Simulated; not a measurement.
# Quasiparticle gap of TeMoS (2H monolayer (Janus)), part 2 of 2

Wanted: the gap of TeMoS (2H monolayer (Janus)) with a many-body correction, and the time that it takes.

PBE, then G0W0 on it, plane waves, PAW. Known limits of the many-body steps: finite bands, screening cutoff and k mesh; no spin-orbit coupling in G0W0; screening cutoff under 40 eV in some runs; crude mesh.

So far. Step 2 (The PBE band structure): Over mesh and path the gap is 1.000 eV, from k = Γ to k = (0.333, 0.333, 0.000). The least direct gap found is 1.401 eV, at k = (0.333, 0.333, 0.000). The program's warnings for this run: xc potential rough in thin density. Step 3 (G0W0 on the 9×9×1 mesh): Over all 12 irreducible mesh points the G0W0 gap is 1.718 eV, from k = Γ to k = (0.333, 0.333, 0.000). The PBE gap of this run on the mesh is 1.000 eV.

In doubt: masses and optical values from hybrid runs of this build are listed as unsure (in some of the runs), which bears on the screening that GW takes from such a start.

## (4) Spin-orbit coupling in PBE

This run has two-component orbitals with spin-orbit coupling.

This step: DFT, PBE with spin-orbit coupling, plane waves, PAW.

File input.yaml:

```yaml
crystal:
  lattice:
    - [3.3671754282, 0.0, 0.0]
    - [-1.6835877141, 2.9160594598, 0.0]
    - [0.0, 0.0, 30.0]
  atoms:
    - { symbol: Mo, position: [0.3333333333, 0.6666666667, 0.5072013274] }
    - { symbol: S, position: [0.6666666667, 0.3333333333, 0.5562519844] }
    - { symbol: Te, position: [0.6666666667, 0.3333333333, 0.4437480156] }
  periodic: [true, true, false]
kpoints:
  mp_grid: { grid: [9, 9, 1] }
  band_path:
    path:
      - [0, 0, 0]
      - [0.5, 0, 0]
      - [0.3333333333333, 0.3333333333333, 0]
      - [0, 0, 0]
    npoints: 10
hamiltonian:
  xc: pbe
scf:
  occupations: { method: fermi_dirac, width: 0.02 }
  n_extra_bands: 10
magnetization:
  noncollinear: true
  spin_orbit: true
output:
  eigenvalues: true
  write_density: true
  write_potential: true
  elf: true
  volumetric_format: npy
```

The run is started by

```sh
$ dft run input.yaml --threads 3 --pin off --max-ram 92160MiB --backend cuda --events-out ev --progress --plain --runs-dir out --devices 1 --max-vram 13GiB
```

Numbers of over 12 decimals in the logs are rounded to 6 here.

What it wrote:

```text
[...]
GPUs: using 1 of 1 available (devices: 1).
[...]
non-collinear run that drives no moment, with spin-orbit: no starting moment large enough to seed its density (crystal.atoms[].spin), no starting occupations that ask for one, no magnetisation constraint and no magnetic field, so the semilocal B_xc is pinned to zero
[...]
GPU FFT provider: cuFFT
GPU libraries: cuBLAS 13.8.2, cuFFT 12.4.0, cuSOLVER 12.3.4
Crystal: 3 atoms, lattice volume = 294.567 Å³
Basis set: ecut = 420 eV, 5825 PW (Γ)
Bands: 46, of which v1, the nominal top of the filled ones, is band 36 counted from 1 (35 counted from 0)
Symmetry: 6 space group operations + 6 with time reversal
[...]
k-points: 12 of 81 (time reversal used)
Projection manifold: j_resolved (fully-relativistic pseudo-atomic orbitals)
[...]
GPU buffer pool allocated for 124416 grid points (all kernels)
[...]
SCF iter   1: F=—  HF=-12844.634591 eV  |F-HF|=—  |Δ(HF+E_count)|=         —  Δρ=3.20e-2  dr2=5.58e0  dr2_m=0.00e0 (ungated)  ethr=3.10e-3  |M|=0.00e0 ∫|m|=0.00e0 μB  |m|>n=0.0e0 m-floor=0.0e0 τ_xc=0.0e0  β_m=0.30  ⟨swp⟩=20.2  Hψ=4787  notcnv=0
[...]
spin=Noncollinear: Resta preconditioning applied to the charge; magnetization (m_x, m_y, m_z) channels mix plain (no charge-response kernel on spin).
SCF iter   2: F=—  HF=-12843.653677 eV  |F-HF|=—  |Δ(HF+E_count)|=   9.81e-1  Δρ=1.22e-2  dr2=1.01e0  dr2_m=0.00e0 (ungated)  ethr=3.10e-3  |M|=0.00e0 ∫|m|=0.00e0 μB  |m|>n=0.0e0 m-floor=0.0e0 τ_xc=0.0e0  β_m=0.30  ⟨swp⟩=4.1  Hψ=1381  notcnv=0  defer=30
[...]
SCF iter  11: F=-12843.452353 eV  HF=-12843.452353 eV  |F-HF|=5.36e-8  |Δ(HF+E_count)|=   1.06e-7  Δρ=3.79e-6  dr2=6.53e-8  dr2_m=0.00e0 (ungated)  ethr=2.78e-10  |M|=0.00e0 ∫|m|=0.00e0 μB  |m|>n=0.0e0 m-floor=0.0e0 τ_xc=0.0e0  ⟨swp⟩=18.8  Hψ=3268  notcnv=0
SCF 1 converged in 11 iterations: F = -12843.452353 eV  dr2 = 6.53e-8
[...]
SCF converged after 11 iterations
Magnetization: |M| = 0.0000 μB,  M = (+0.0000, +0.0000, +0.0000) μB
Absolute magnetization: 0.0000 μB (∫|m|)
  site 0: m = (+0.0000, +0.0000, +0.0000) μB, |m| = 0.0000 μB  (R = 1.01 Å)
  site 1: m = (+0.0000, +0.0000, +0.0000) μB, |m| = 0.0000 μB  (R = 1.01 Å)
  site 2: m = (+0.0000, +0.0000, +0.0000) μB, |m| = 0.0000 μB  (R = 1.12 Å)
Free energy (F): -12843.452353 eV
[...]
Internal energy: -12843.452353 eV  (E = F + TS)
E sigma→0 (E₀):  -12843.452353 eV
Fermi energy:    -4.610999 eV
[...]
--- Band table (eV; the first three rows and the last of 12) ---
  k-point 0: bands = [... 32 lower, -6.0954, -6.0954, -5.1010, -5.1010, -2.6916 (-2.6916°), -2.6916 (-2.6916°), -2.6413 (-2.6413°), -2.6413 (-2.6413°), ... 6 higher]
  k-point 1: bands = [... 32 lower, -6.2685, -6.2352, -5.2026, -5.1660, -2.9284, -2.8545, -2.6628, -2.6476, ... 6 higher]
  k-point 2: bands = [... 32 lower, -6.3797, -6.3234, -5.6508, -5.6184, -3.7072, -3.6957, -2.9387, -2.9279, ... 6 higher]
  k-point 11: bands = [... 32 lower, -7.2292, -7.2122, -5.5959, -5.4081, -4.1188, -4.0921, -3.0273, -3.0231, ... 6 higher]
  ° read free of the cell's end (the report's vacuum.weakly_bound_levels)
```

It took 18 s on 1 × NVIDIA H100 80GB HBM3 (shared by 6 runs) with 3 threads of AMD EPYC 7R13 (Zen 3), shared host; peak memory 1.4 GiB; 33 s of CPU time.

This step gave:

```yaml
filled_bands: 36
gap: 0.9814 eV
valence_top_at: k = (0.050, 0.000, 0.000)
conduction_bottom_at: K
least_direct_gap: 1.289 eV
cell_height: 30.00 Å
thickness_between_outer_atoms: 3.375 Å
ionisation_potential_top_face: 5.843 eV
electron_affinity_top_face: 4.861 eV
```

Over mesh and path the gap is 0.981 eV, from k = (0.050, 0.000, 0.000) to k = (0.333, 0.333, 0.000). The least direct gap found is 1.289 eV, at k = (0.333, 0.333, 0.000). PBE+SOC against PBE: 0.981 − 1.000 = −0.019 eV. The runs also differ in mesh (6×6×1 and 9×9×1), and the valence top lies at another k point, so how much of this comes from spin-orbit coupling alone is not known. The program's warnings for this run: xc potential rough in thin density.

## (5) Side by side

Each gap is the least one over the points named; times are wall times on shared hosts, not benchmarks. A G0W0 time includes the run's own self-consistent start. Rows marked * are further runs, not shown as steps, whose inputs differ from the G0W0 step on the same start in the columns given; solver thresholds can differ too.

```tsv
level	mesh	files, cutoff	bands summed, screening	points	gap (eV)	valence top	conduction bottom	least direct gap (eV)	time
PBE	6×6×1	soft_2 PAW, 420 eV	-	mesh and path	1.000	Γ	(0.333, 0.333, 0.000)	1.401	10 s
PBE+SOC	9×9×1	soft_2 PAW, 420 eV	-	mesh and path	0.981	(0.050, 0.000, 0.000)	(0.333, 0.333, 0.000)	1.289	18 s
G0W0@PBE*	9×9×1	soft_2 PAW, 420 eV	144, 33 eV	all 12 irreducible mesh points	1.749	Γ	(0.333, 0.333, 0.000)	2.011	33 s
G0W0@PBE*	9×9×1	soft_2 PAW, 420 eV	376, 66 eV	all 12 irreducible mesh points	1.712	Γ	(0.333, 0.333, 0.000)	2.005	71 s
G0W0@PBE	9×9×1	soft_2 PAW, 420 eV	789, 110 eV	all 12 irreducible mesh points	1.718	Γ	(0.333, 0.333, 0.000)	2.007	5.1 min
G0W0@PBE*	3×3×1	soft_2 PAW, 420 eV	376, 66 eV	all 3 irreducible mesh points	1.612	Γ	(0.333, 0.333, 0.000)	1.871	18 s
G0W0@PBE*	6×6×1	soft_2 PAW, 420 eV	376, 66 eV	all 7 irreducible mesh points	1.701	Γ	(0.333, 0.333, 0.000)	1.998	42 s
```

## (6) Summary of results

```json
{
 "PBE gap over mesh and path": "1.000 eV, from k = Γ to k = (0.333, 0.333, 0.000)",
 "G0W0@PBE gap over all 12 irreducible mesh points": "1.718 eV, from k = Γ to k = (0.333, 0.333, 0.000)",
 "PBE+SOC gap over mesh and path": "0.981 eV",
 "GW settings": "9×9×1 mesh, 771 empty bands, screening to 110 eV",
 "known limits": "finite bands, screening cutoff and k mesh; no spin-orbit coupling in G0W0; screening cutoff under 40 eV in some runs; crude mesh"
}
```

Over all 12 irreducible mesh points the G0W0 gap is 1.718 eV, from k = Γ to k = (0.333, 0.333, 0.000). The PBE gap of this run on the mesh is 1.000 eV. The two states that bound the G0W0 gap lie that far apart at the start, so the correction of the gap is 1.718 − 1.000 = +0.718 eV. The valence state moves by −5.312 − (−5.111) = −0.201 eV and the conduction state by −3.594 − (−4.112) = +0.518 eV, on the run's own scale; with 144 bands the edge states move by +0.354 and +1.103 eV, so the split between the edges depends on the bands and cutoff. Both edges that PBE shows over mesh and path lie at k points where levels were corrected. Levels at other points were not corrected, so a lower G0W0 gap elsewhere in the zone is not ruled out. From 144 bands and 33 eV to 789 bands and 110 eV the gap moves by 1.718 − 1.749 = −0.031 eV (rung by rung 1.749, 1.712, 1.718 eV); bands and screening cutoff rise together, so their parts are not told apart. The gap turns back along the series (1.749, 1.712, 1.718 eV), so no line is drawn and the limit is not known. With the 3×3×1 mesh in place of the 9×9×1 mesh and all else as in the G0W0@PBE row with 376 bands, the gap differs by 1.612 − 1.712 = −0.100 eV, and that of the start by 1.031 − 1.000 = +0.031 eV. With the 6×6×1 mesh in place of the 9×9×1 mesh and all else as in the G0W0@PBE row with 376 bands, the gap differs by 1.701 − 1.712 = −0.011 eV, and that of the start by 1.000 − 1.000 = +0.000 eV. G0W0 on other starts in this series, not shown as steps and not all at these settings: 1.887 eV on HSE06 (9×9×1, soft_2 PAW, 376 bands, 66 eV). PBE+SOC against PBE: 0.981 − 1.000 = −0.019 eV. The runs also differ in mesh (6×6×1 and 9×9×1), and the valence top lies at another k point, so how much of this comes from spin-orbit coupling alone is not known. What spin-orbit coupling does to the G0W0 levels was not computed, so no sum with the G0W0 gap is formed. The G0W0 runs are scalar-relativistic. G0W0 is shown with one set of atomic data (soft_2 PAW), so the error from the files is not known here. A screening cutoff under 40 eV is crude: G0W0@PBE with 144 bands at 33 eV. The 3×3×1 mesh is crude for this cell: the images of its supercell lie only 10 Å apart.

[Paths, hosts, dates, memory and timing lines, banners, echoed tables and standing remarks are left out of the program output.]

[Logs are printed without paths, hosts, clocks, repeated set-up lines and the standing remarks that a program may print on its own settings, such as how far it seeks lower states.]

[Runs of the session that timed out or met a known fault of the program may be left out.]

[Cells called generated may have been cut or substituted from an entry of the Crystallography Open Database or the Materials Project.]

[Hosts, paths, dates, database ids (printed as entryN), source tags and the programs' standing remarks are cut or masked in the printed files.]
